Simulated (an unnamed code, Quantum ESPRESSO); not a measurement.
# Al2O2, 1 layer in a field-effect set-up, part 2 of 7

How rigid are the bands of Al2O2, 1 layer under field-effect doping?

Quantum ESPRESSO 7.5; plane-wave DFT, PBE, GBRV ultrasoft pseudopotentials; geometry by the unnamed code with PAW datasets.

So far: The structure; Geometry from the unnamed code.

### 3. Self-consistent run: neutral sheet, no gate

The neutral sheet is the reference for densities and bands.

Level of this step: plane-wave DFT, PBE, GBRV ultrasoft pseudopotentials (Quantum ESPRESSO 7.5).

g0.in reads:

```
&control
  prefix = 'g0'
  outdir = './out'
  pseudo_dir = './pseudo'
  calculation = 'scf'
  tprnfor = .true.
  tefield = .true.
  dipfield = .true.
/
&system
  ibrav = 0
  nat = 4
  ntyp = 2
  ecutwfc = 40
  ecutrho = 200
  occupations = 'smearing'
  smearing = 'fd'
  degauss = 0.004
  edir = 3
  emaxpos = 0.210468
  eopreg = 0.01
  eamp = 0.0
  nbnd = 15
/
&electrons
  conv_thr = 1e-07
  mixing_beta = 0.4
  electron_maxstep = 120
  mixing_mode = 'local-TF'
/
ATOMIC_SPECIES
  O   15.9990  o_pbe_v1.2.uspp.F.UPF
  Al  26.9815  al_pbe_v1.uspp.F.UPF
CELL_PARAMETERS angstrom
  2.96592489609764 0.00000000000000 0.00000000000000
  -1.48296244804882 2.56856630573727 0.00000000000000
  0.00000000000000 0.00000000000000 26.07114263470000
ATOMIC_POSITIONS crystal
  O   0.333333333333 0.666666666667 0.424304947849
  Al  -0.000000000000 -0.000000000000 0.449719284111
  Al  0.000000000000 -0.000000000000 0.550280710080
  O   0.333333333333 0.666666666667 0.575695057960
K_POINTS automatic
  12 12 1 0 0 0
```

Run with:

```bash
> OMP_NUM_THREADS=1 mpirun -n 2 pw.x -nk 2 -in g0.in > g0.out
```

What it wrote:

```text
Program PWSCF v.7.5 starts
[citation notice left out]

     Parallel version (MPI & OpenMP), running on       2 processor cores
     Number of MPI processes:                 2
     Threads/MPI process:                     1

     MPI processes distributed on     1 nodes
[...]
Current dimensions of program PWSCF are:
     Max number of different atomic species (ntypx) = 10
     Max number of k-points (npk) =  40000
     Max angular momentum in pseudopotentials (lmaxx) =  4
     Presently no symmetry can be used with electric field

     K-points division:     npool     =       2
     Subspace diagonalization in iterative solution of the eigenvalue problem:
     a serial algorithm will be used

     G-vector sticks info
     --------------------
     sticks:   dense  smooth     PW     G-vecs:    dense   smooth      PW
     Sum         433     349    121                64217    45895    9417

     Using Slab Decomposition

     bravais-lattice index     =            0
     lattice parameter (alat)  =       5.6048  a.u.
     unit-cell volume          =    1340.3172 (a.u.)^3
     number of atoms/cell      =            4
     number of atomic types    =            2
     number of electrons       =        18.00
     number of Kohn-Sham states=           15
     kinetic-energy cutoff     =      40.0000  Ry
     charge density cutoff     =     200.0000  Ry
     scf convergence threshold =      1.0E-07
     mixing beta               =       0.4000
     number of iterations used =            8  local-TF  mixing
     Exchange-correlation= SLA  PW   PBE  PBE
                           (   1   4   3   4   0   0   0)

     celldm(1)=   5.604786  celldm(2)=   0.000000  celldm(3)=   0.000000
     celldm(4)=   0.000000  celldm(5)=   0.000000  celldm(6)=   0.000000

     crystal axes: (cart. coord. in units of alat)
               a(1) = (   1.000000   0.000000   0.000000 )
               a(2) = (  -0.500000   0.866025   0.000000 )
               a(3) = (   0.000000   0.000000   8.790223 )

     reciprocal axes: (cart. coord. in units 2 pi/alat)
               b(1) = (  1.000000  0.577350 -0.000000 )
               b(2) = (  0.000000  1.154701  0.000000 )
               b(3) = (  0.000000 -0.000000  0.113763 )

     PseudoPot. # 1 for O  read from file:
     ./pseudo/o_pbe_v1.2.uspp.F.UPF
     Pseudo is Ultrasoft + core correction, Zval =  6.0
     Generated by new atomic code, or converted to UPF format
     Using radial grid of  737 points,  5 beta functions with:
                l(1) =   0
                l(2) =   0
                l(3) =   1
                l(4) =   1
                l(5) =   2
     Q(r) pseudized with  8 coefficients,  rinner =    0.900   0.900   0.900
                                                       0.900   0.900

     PseudoPot. # 2 for Al read from file:
     ./pseudo/al_pbe_v1.uspp.F.UPF
     Pseudo is Ultrasoft + core correction, Zval =  3.0
     Generated by new atomic code, or converted to UPF format
     Using radial grid of  893 points,  3 beta functions with:
                l(1) =   0
                l(2) =   1
                l(3) =   2
     Q(r) pseudized with  8 coefficients,  rinner =    0.900   0.900   0.900
                                                       0.900   0.900

     atomic species   valence    mass     pseudopotential
     O                 6.00    15.99900     O ( 1.00)
     Al                3.00    26.98150     Al( 1.00)

     No symmetry found

   Cartesian axes

     site n.     atom                  positions (alat units)
         1        O      tau(   1) = (  -0.0000000   0.5773503   3.7297353  )
         2        Al     tau(   2) = (   0.0000000   0.0000000   3.9531330  )
         3        Al     tau(   3) = (   0.0000000   0.0000000   4.8370904  )
         4        O      tau(   4) = (  -0.0000000   0.5773503   5.0604882  )

     number of k points=    74  Fermi-Dirac smearing, width (Ry)=  0.0040
                       cart. coord. in units 2pi/alat
        k(    1) = (   0.0000000   0.0000000   0.0000000), wk =   0.0138889
        k(    2) = (   0.0000000   0.0962250   0.0000000), wk =   0.0277778
        k(    3) = (   0.0000000   0.1924501   0.0000000), wk =   0.0277778
        k(    4) = (   0.0000000   0.2886751   0.0000000), wk =   0.0277778
        k(    5) = (   0.0000000   0.3849002   0.0000000), wk =   0.0277778
        k(    6) = (   0.0000000   0.4811252   0.0000000), wk =   0.0277778
        k(    7) = (   0.0000000  -0.5773503   0.0000000), wk =   0.0138889
        k(    8) = (   0.0833333   0.0481125   0.0000000), wk =   0.0277778
        k(    9) = (   0.0833333   0.1443376   0.0000000), wk =   0.0277778
        k(   10) = (   0.0833333   0.2405626   0.0000000), wk =   0.0277778
[...]
k(   74) = (  -0.5000000  -0.8660254   0.0000000), wk =   0.0138889

     Dense  grid:    64217 G-vectors     FFT dimensions: (  25,  25, 225)

     Smooth grid:    45895 G-vectors     FFT dimensions: (  24,  24, 200)

     Initial potential from superposition of free atoms

     starting charge      17.9951, renormalised to      18.0000

     negative rho (up, down):  2.565E-04 0.000E+00

     Adding external electric field

     Computed dipole along edir(3) :
        Dipole                0.0000 Ry au,          0.0000 Debye
        Dipole field          0.0000 Ry au,

        Potential amp.       -0.0000 Ry
        Total length         48.7746 bohr

     Starting wfcs are   16 randomized atomic wfcs

     Self-consistent Calculation

     iteration #  1     ecut=    40.00 Ry     beta= 0.40
     Davidson diagonalization with overlap
     ethr =  1.00E-02,  avg # of iterations =  5.2

     negative rho (up, down):  6.836E-06 0.000E+00

     Adding external electric field

     Computed dipole along edir(3) :
        Dipole               -0.0449 Ry au,         -0.1140 Debye
        Dipole field         -0.0004 Ry au,

        Potential amp.        0.0410 Ry
        Total length         48.7746 bohr

     total energy              =     -78.38633315 Ry
     estimated scf accuracy    <       0.91484277 Ry

     iteration #  2     ecut=    40.00 Ry     beta= 0.40
[...]
negative rho (up, down):  2.150E-07 0.000E+00

[...]
negative rho (up, down):  7.707E-05 0.000E+00

[...]
Dipole               -0.1904 Ry au,         -0.4840 Debye
[...]
total energy              =     -78.38349785 Ry
     estimated scf accuracy    <       0.00226772 Ry

     iteration # 10     ecut=    40.00 Ry     beta= 0.40
[...]
negative rho (up, down):  1.029E-06 0.000E+00

[...]
Dipole               -0.1310 Ry au,         -0.3329 Debye
[...]
total energy              =     -78.38299884 Ry
     estimated scf accuracy    <       0.00144883 Ry

     iteration # 11     ecut=    40.00 Ry     beta= 0.40
[...]
negative rho (up, down):  1.018E-06 0.000E+00

[...]
Dipole               -0.0996 Ry au,         -0.2533 Debye
[...]
total energy              =     -78.38280724 Ry
     estimated scf accuracy    <       0.00085821 Ry

     iteration # 12     ecut=    40.00 Ry     beta= 0.40
[...]
negative rho (up, down):  1.749E-03 0.000E+00

[...]
Dipole               -0.0308 Ry au,         -0.0782 Debye
[...]
total energy              =     -78.38264557 Ry
     estimated scf accuracy    <       0.00051995 Ry

     iteration # 13     ecut=    40.00 Ry     beta= 0.40
[...]
negative rho (up, down):  2.403E-03 0.000E+00

[...]
Dipole               -0.0205 Ry au,         -0.0522 Debye
[...]
total energy              =     -78.38268465 Ry
     estimated scf accuracy    <       0.00012449 Ry

     iteration # 14     ecut=    40.00 Ry     beta= 0.40
[...]
negative rho (up, down):  2.260E-03 0.000E+00

[...]
Dipole               -0.0115 Ry au,         -0.0292 Debye
[...]
total energy              =     -78.38267934 Ry
     estimated scf accuracy    <       0.00005767 Ry

     iteration # 15     ecut=    40.00 Ry     beta= 0.40
[...]
negative rho (up, down):  1.899E-03 0.000E+00

[...]
Dipole               -0.0066 Ry au,         -0.0167 Debye
[...]
total energy              =     -78.38267452 Ry
     estimated scf accuracy    <       0.00002465 Ry

     iteration # 16     ecut=    40.00 Ry     beta= 0.40
[...]
negative rho (up, down):  6.515E-04 0.000E+00

[...]
Dipole               -0.0025 Ry au,         -0.0063 Debye
[...]
total energy              =     -78.38266708 Ry
     estimated scf accuracy    <       0.00001636 Ry

     iteration # 17     ecut=    40.00 Ry     beta= 0.40
[...]
negative rho (up, down):  5.115E-04 0.000E+00

[...]
Dipole               -0.0022 Ry au,         -0.0057 Debye
[...]
total energy              =     -78.38266801 Ry
     estimated scf accuracy    <       0.00000269 Ry

     iteration # 18     ecut=    40.00 Ry     beta= 0.40
[...]
negative rho (up, down):  4.798E-04 0.000E+00

[...]
Dipole               -0.0004 Ry au,         -0.0011 Debye
[...]
total energy              =     -78.38266864 Ry
     estimated scf accuracy    <       0.00000078 Ry

     iteration # 19     ecut=    40.00 Ry     beta= 0.40
[...]
negative rho (up, down):  4.720E-04 0.000E+00

[...]
Dipole                0.0000 Ry au,          0.0000 Debye
[...]
total energy              =     -78.38266868 Ry
     estimated scf accuracy    <       0.00000020 Ry

     iteration # 20     ecut=    40.00 Ry     beta= 0.40
[...]
negative rho (up, down):  4.717E-04 0.000E+00

[...]
Dipole               -0.0001 Ry au,         -0.0002 Debye
[...]
End of self-consistent calculation

          k = 0.0000 0.0000 0.0000 (  5775 PWs)   bands (ev):

   -22.5505 -22.4847  -9.4937  -7.3748  -6.4911  -6.4911  -6.4710  -6.4710
    -4.3606  -0.2822   1.8654   2.5883   2.5894   3.1836   3.3991

          k = 0.0000 0.0962 0.0000 (  5763 PWs)   bands (ev):

   -22.4955 -22.4315  -9.4037  -7.3179  -6.8160  -6.7875  -6.5417  -6.5202
    -4.1987   0.0514   2.0559   2.7357   2.7559   3.3732   3.5367

          k = 0.0000 0.1925 0.0000 (  5744 PWs)   bands (ev):

   -22.3406 -22.2822  -9.1854  -7.6101  -7.4872  -7.0820  -6.6763  -6.6512
    -3.8844   0.8398   2.5268   3.1544   3.2396   3.8775   3.9325

          k = 0.0000 0.2887 0.0000 (  5756 PWs)   bands (ev):

   -22.1176 -22.0675  -9.1622  -8.4916  -7.8821  -6.8523  -6.8244  -6.8227
    -3.5626   1.7174   2.6409   3.7487   3.7740   4.1229   4.5583

          k = 0.0000 0.3849 0.0000 (  5712 PWs)   bands (ev):

   -21.8793 -21.8385  -9.6458  -9.2833  -7.5605  -7.0201  -6.9864  -6.5318
    -3.2580   1.2396   2.3405   4.3538   4.4965   5.1562   5.4150

          k = 0.0000 0.4811 0.0000 (  5712 PWs)   bands (ev):

   -21.6935 -21.6602 -10.1101  -9.8249  -7.1383  -7.1018  -7.0676  -6.3000
    -2.9724  -0.0770   2.5403   4.8073   5.1485   5.9566   6.1815

[...]
the Fermi energy is    -1.3223 ev

!    total energy              =     -78.38266871 Ry
     estimated scf accuracy    <       0.00000001 Ry
     smearing contrib. (-TS)   =      -0.00000002 Ry
     internal energy E=F+TS    =     -78.38266870 Ry

     The total energy is F=E-TS. E is the sum of the following terms:
     one-electron contribution =    -732.58540062 Ry
     hartree contribution      =     371.01783009 Ry
     xc contribution           =     -23.47110425 Ry
     ewald contribution        =     306.65600609 Ry
     electric field correction =       0.00000000 Ry

     convergence has been achieved in  20 iterations

     negative rho (up, down):  4.717E-04 0.000E+00

     Forces acting on atoms (cartesian axes, Ry/au):

     atom    1 type  1   force =     0.00000003    0.00000003   -0.00164684
     atom    2 type  2   force =    -0.00000002   -0.00000002    0.00221533
     atom    3 type  2   force =    -0.00000002   -0.00000002   -0.00223393
     atom    4 type  1   force =     0.00000001    0.00000001    0.00166544

     Total force =     0.003922     Total SCF correction =     0.000171

[...]
=------------------------------------------------------------------------------=
   JOB DONE.
=------------------------------------------------------------------------------=
[key lines of the parts left out:]
Dipole field         -0.0000 Ry au,
```

Read from the output:

| Quantity | Value |
| --- | --- |
| free energy | -1066.4505 eV |
| Fermi energy | -1.322 eV |
| dipole along the normal | -4.16e-5 e·Å |
| valence top, on the run's zero | -1.975 eV |
| conduction bottom, on the run's zero | -0.6462 eV |
| gap by band count | 1.328 eV |

The run needed 20 iterations to bring the estimated error under 1e-07 Ry.

### 4. Valence density

plot_num = 0 writes the valence density.

g0.rho.in reads:

```
&inputpp
  prefix = 'g0'
  outdir = './out'
  filplot = 'g0.rho.dat'
  plot_num = 0
/
```

Run with:

```bash
> OMP_NUM_THREADS=1 mpirun -n 2 pp.x -in g0.rho.in > g0.rho.out
```

What it wrote:

```text
[banner, memory and clock lines left out]
Program POST-PROC v.7.5 starts

          URL

     ./out/g0.save/

     IMPORTANT: XC functional enforced from input :
     Exchange-correlation= PBE
                           (   1   4   3   4   0   0   0)
     Any further DFT definition will be discarded
     Please, verify this is what you really want

     negative rho (up, down):  4.717E-04 0.000E+00

     Adding external electric field

     Computed dipole along edir(3) :
        Dipole               -0.0001 Ry au,         -0.0002 Debye
        Dipole field         -0.0000 Ry au,

        Potential amp.        0.0001 Ry
        Total length         48.7746 bohr

     Calling punch_plot, plot_num =   0
     Writing data to file  g0.rho.dat
     Message from routine chdens:
     namelist plot not found or invalid, exiting
```

Numbers from this step:

```
electrons by integration : 18.00 e
```

Mean over planes. The valence density, planar mean by z:

```csv
z (Å),"valence density, planar mean (e/Å³)"
8.0,5.8e-5
8.5,3.0e-4
9.0,0.00154
9.5,0.00837
10.0,0.0514
10.5,0.322
11.0,0.972
11.5,0.575
12.0,0.185
12.5,0.150
13.0,0.150
13.5,0.150
14.0,0.164
14.5,0.485
15.0,0.983
15.5,0.409
16.0,0.0659
16.5,0.0109
17.0,0.00196
17.5,3.7e-4
18.0,7.4e-5
```

Valence density in the ca plane at fractional y = 0.667, with atoms of O within 0.2 Å of it. It is the smooth field of the valence electrons, not physical close to the nuclei.

Ten steps, logarithmic in the rise over the least value, from '0' (0.0 e/Å³) to '9' (6.3 e/Å³), each cell a mean:
```
00000000000000000001223222222222221000000000
00000000000000000001223222222222221000000000
00000000000000000012344322222234442100000000
00000000000000000013677532222346764200000000
00000000000000000025899632111368996210000000
00000000000000000025899642112368996210000000
00000000000000000014687532112357874200000000
00000000000000000012454432222234542100000000
```
Columns run along c (16.0 Å, from fractional 0.13 to 0.74 of the cell), rows up along a (3.0 Å). Atoms in or near the plane, at fractional coordinates: O at (0.42, 0.33), O at (0.58, 0.33).

### 5. Potential by pp.x

The neutral sheet's potential is written as the reference.

g0.pot.in reads:

```
&inputpp
  prefix = 'g0'
  outdir = './out'
  filplot = 'g0.pot.dat'
  plot_num = 11
/
```

Run with:

```bash
> OMP_NUM_THREADS=1 mpirun -n 2 pp.x -in g0.pot.in > g0.pot.out
```

(Continued in part 3 of 7.)

[Logs are printed without paths, hosts, clocks, repeated set-up lines and the standing remarks that a program may print on its own settings, such as how far it seeks lower states.]

[Hosts, paths, dates, database ids (printed as entryN), source tags and the programs' standing remarks are cut or masked in the printed files.]

[Maps of the electrostatic potential energy from the unnamed code leave out the sawtooth potential of an applied field or a dipole correction, so their vacuum need not be flat; planar profiles and work functions include it.]
